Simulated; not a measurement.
Computed results, one entry a study.

```xyz
16
Lattice="16.310 0.000 0.000 0.000 16.310 0.000 0.000 0.000 3.063" Properties=species:S:1:pos:R:3 subject="The perfect W wire along [100], 16 atoms a period" method="DFT PBE, plane waves, PAW; relaxation of a wire's period; PAW set soft_1 (and 1 further level or step)" program="unnamed code" settings_of_one_run="cutoff 420 eV, 1×1×26 k-mesh, Fermi-Dirac occupations, smearing width 0.05 eV, PAW set soft 1" cost="2 runs, 5.6 min in all on 4 threads of Arm Neoverse V2, shared host (the runs of this entry)" notes="Values taken over the cell’s volume include its vacuum. Spin-orbit coupling is left out. Spin-orbit coupling is left out, which matters for the bands of heavy atoms." cell_length_pbe="3.063 Å" ballistic_conductance_by_band_crossings_a_lower_bound_pbe="5 G₀"
W     3.571    8.155    0.000
W     6.583    4.992    0.000
W     6.548    8.155    0.000
W     6.583   11.318    0.000
W     9.727    4.992    0.000
W     9.762    8.155    0.000
W     9.727   11.318    0.000
W    12.739    8.155    0.000
W     4.992    6.583    1.531
W     4.992    9.727    1.531
W     8.155    3.571    1.531
W     8.155    6.548    1.531
W     8.155    9.762    1.531
W     8.155   12.739    1.531
W    11.318    6.583    1.531
W    11.318    9.727    1.531
```

[Logs are printed without paths, hosts, clocks, repeated set-up lines and the standing remarks that a program may print on its own settings, such as how far it seeks lower states.]

[Hosts, paths, dates, database ids (printed as entryN), source tags and the programs' standing remarks are cut or masked in the printed files.]
